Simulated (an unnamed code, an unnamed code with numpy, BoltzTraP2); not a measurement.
# LiAgH2 (invented, CuAu-ordered zincblende type): deformation potentials from strained cells, part 2 of 2

What does a small strain do to the gap and valleys of LiAgH2 (invented, CuAu-ordered zincblende type)? The cell was relaxed beforehand at this level; its volume lies 10.3 % under that of the starting entry.

unnamed code; DFT LDA, scalar-relativistic, plane waves, PAW.

So far. Step 5 (Strained cell: uniform, -0.5 %): The pressure is 0.83 GPa.

## 9. Strained cell: along z, -0.5 %

The opposite sign, so that central differences cancel the even orders.

The cell differs from the one that the last finished run ended in (c 4.287 → 4.244 Å).

File input.yaml:

```yaml
crystal:
  lattice:
    - [3.0040914989, 0.0, 0.0]
    - [0.0, 3.0040914989, 0.0]
    - [0.0, 0.0, 4.2443566712]
  atoms:
    - { symbol: Li, position: [0.0, 0.0, 0.0] }
    - { symbol: Ag, position: [0.5, 0.5, 0.5] }
    - { symbol: H, position: [0.0, 0.5, 0.2472578721] }
    - { symbol: H, position: [0.5, 0.0, 0.7527421279] }
kpoints:
  mp_grid: { grid: [8, 8, 6] }
hamiltonian:
  xc: lda
scf:
  occupations: { method: gaussian, width: 0.01 }
  n_extra_bands: 7
output:
  forces: true
  stress: true
  eigenvalues: true
  eigenstates:
    kpoints:
      - [0.0, 0.5, 0.5]
      - [0.5, 0.0, 0.5]
      - [-0.26236697, -0.26236697, 0.0]
      - [-0.26236697, 0.26236697, 0.0]
  write_potential: true
  volumetric_format: npy
relax:
  adjacent_minimum: "off"
  f_tol: 0.002
  max_steps: 30
```

Run with:

```
dft run input.yaml --threads 2 --pin off --max-ram 5120MiB --backend cpu --events-out ev --progress --plain --runs-dir out
```

Numbers of over 12 decimals in the logs are rounded to 6 here.

Log:

```text
[...]
Crystal: 4 atoms, lattice volume = 38.303 Å³
Basis set: ecut = 420 eV, 727 PW (Γ)
Bands: 19, of which v1, the nominal top of the filled ones, is band 12 counted from 1 (11 counted from 0)
Symmetry: 8 space group operations
[...]
k-points: 60 of 384 (time reversal used)
[...]
k-point 59: bands = [... 8 lower, 4.3518, 5.0786, 7.5398, 7.5398, 12.4851, 12.4851, 12.6131, 13.7231, ... 3 higher]
--- Relaxed structure (2 steps of the walk, 2 accepted, 0 SCFs on fresh bases) ---
  F+E_penalty+E_count = -7691.68906786 eV   max|allowed force component| = 1.100e-3 eV/Å
  atoms:
    - { symbol: Li, position: [0, 0.0, 0.0] }
    - { symbol: Ag, position: [0.5, 0.5, 0.5] }
    - { symbol: H, position: [0, 0.5, 0.246769] }
    - { symbol: H, position: [0.5, 0.0, 0.753231] }
[key lines of the parts left out:]
SCF converged after 5 iterations
Free energy (F): -7691.689068 eV
Fermi energy:    8.261531 eV
P = ⅓ Tr σ = 0.2720 GPa (2.720 kbar)
```

The job ended after 4 s (2 threads of Arm Neoverse V2, shared host; peak memory 0.34 GiB; 7.7 s of CPU time).

From the run's Fermi level; bands 1 to 12 are filled. Levels at the listed points:

| k1 | k2 | k3 | band 10 (eV) | band 11 (eV) | band 12 (eV) | band 13 (eV) | band 14 (eV) | band 15 (eV) |
| --- | --- | --- | --- | --- | --- | --- | --- | --- |
| 0 | 0.5 | 0.5 | -4.062 | -2.616 | -2.439 | 0.3667 | 2.964 | 11.82 |
| 0.5 | 0 | 0.5 | -4.062 | -2.616 | -2.439 | 0.3667 | 2.964 | 11.82 |
| -0.2624 | -0.2624 | 0 | -4.559 | -4.03 | -0.3588 | 4.138 | 5.535 | 6.252 |
| -0.2624 | 0.2624 | 0 | -4.559 | -4.03 | -0.3588 | 4.138 | 5.535 | 6.252 |

## 10. Deformation potentials

Levels of different cells share no zero. Differences between bands need none; single edges are taken against the potential at the nuclei and a deep semicore band.

This step: DFT LDA, scalar-relativistic, plane waves, PAW (unnamed code with numpy post-processing).

This step gave:

```
modulus for uniform scaling (Voigt)     : 53.3 GPa
conduction volume potential             : -3.406 eV, from the deepest semicore band
valence volume potential                : -2.037 eV, from the deepest semicore band
longitudinal constants                  : 102.4, 102.4, 71.3 GPa, along x, y and z of the run's Cartesian frame, ions relaxed
effective acoustic potentials           : 4.99, 2.22 eV, electrons and holes, as the scattering model takes them: the volume part, with a shear part where a uniaxial potential or b and d were obtained; below cubic symmetry the r.m.s. over the strain directions that were run, each counted once
bulk modulus                            : 53.2 GPa
volume deformation potential of the gap : -1.368 eV, dE_gap/dlnV
pressure coefficient of the gap         : 21.6 meV/GPa
```

Central differences at +-0.005; hydro per unit volume strain; mean over a degenerate set; potential at the nuclei: smooth potential under a Gaussian of 0.2 Å, mean over atoms; neither reference gives absolute potentials. Deformation, by row:

| strain | band | point | kx (Å⁻¹) | ky (Å⁻¹) | kz (Å⁻¹) | dE/d(strain), from the electrostatic potential at the nuclei (eV) | the same from the deepest semicore band (eV) | lowest branch less the mean (eV) | highest branch less the mean (eV) |
| --- | --- | --- | --- | --- | --- | --- | --- | --- | --- |
| hydro | conduction | R | 0 | -1.046 | -0.736 | -2.224 | -3.406 | - | - |
| hydro | valence | Γ-M 0.52 | -0.549 | -0.549 | 0 | -0.855 | -2.037 | - | - |
| xx | conduction | R | 0 | -1.046 | -0.736 | 2.258 | 1.129 | - | - |
| xx | conduction | R | -1.046 | 0 | -0.736 | -8.488 | -9.617 | - | - |
| xx | valence | Γ-M 0.52 | -0.549 | -0.549 | 0 | -0.668 | -1.797 | - | - |
| zz | conduction | R | 0 | -1.046 | -0.736 | -0.437 | -1.723 | - | - |
| zz | valence | Γ-M 0.52 | -0.549 | -0.549 | 0 | -1.289 | -2.575 | - | - |

One per cent more volume, by uniform scaling, moves the gap of 0.73 eV by -14 meV.

## 11. Results

```
modulus for uniform scaling (Voigt)     : 53.3 GPa
conduction volume potential             : -3.406 eV, from the deepest semicore band
valence volume potential                : -2.037 eV, from the deepest semicore band
longitudinal constants                  : 102.4, 102.4, 71.3 GPa, along x, y and z of the run's Cartesian frame, ions relaxed
effective acoustic potentials           : 4.99, 2.22 eV, electrons and holes, as the scattering model takes them: the volume part, with a shear part where a uniaxial potential or b and d were obtained; below cubic symmetry the r.m.s. over the strain directions that were run, each counted once
bulk modulus                            : 53.2 GPa
volume deformation potential of the gap : -1.368 eV, dE_gap/dlnV
pressure coefficient of the gap         : 21.6 meV/GPa
```

What this shows: The gap changes by -1.37 eV per unit of uniform volume strain, and by 22 meV per GPa of hydrostatic pressure. Uniform shrinking of the cell opens the gap. Pressure strains the axes unevenly, so the pressure coefficient follows from the strain along each axis and is not the volume potential over the bulk modulus. Differences between bands need no reference. Shifts of a single edge depend on the reference, and neither one used here is absolute. Spin–orbit coupling is left out, which can shift and split bands of the heavier elements. The structure was built on a prototype and is not known to exist; its stability against other structures was not tested. Below cubic symmetry pressure strains the axes unequally, so the pressure coefficient is built from the potentials along the axes and differs from −a/B.

[Launcher and loader lines and one remark on files are left out of these logs.]

[Logs are printed without paths, hosts, clocks, repeated set-up lines and the standing remarks that a program may print on its own settings, such as how far it seeks lower states.]

[Hosts, paths, dates, database ids (printed as entryN), source tags and the programs' standing remarks are cut or masked in the printed files.]
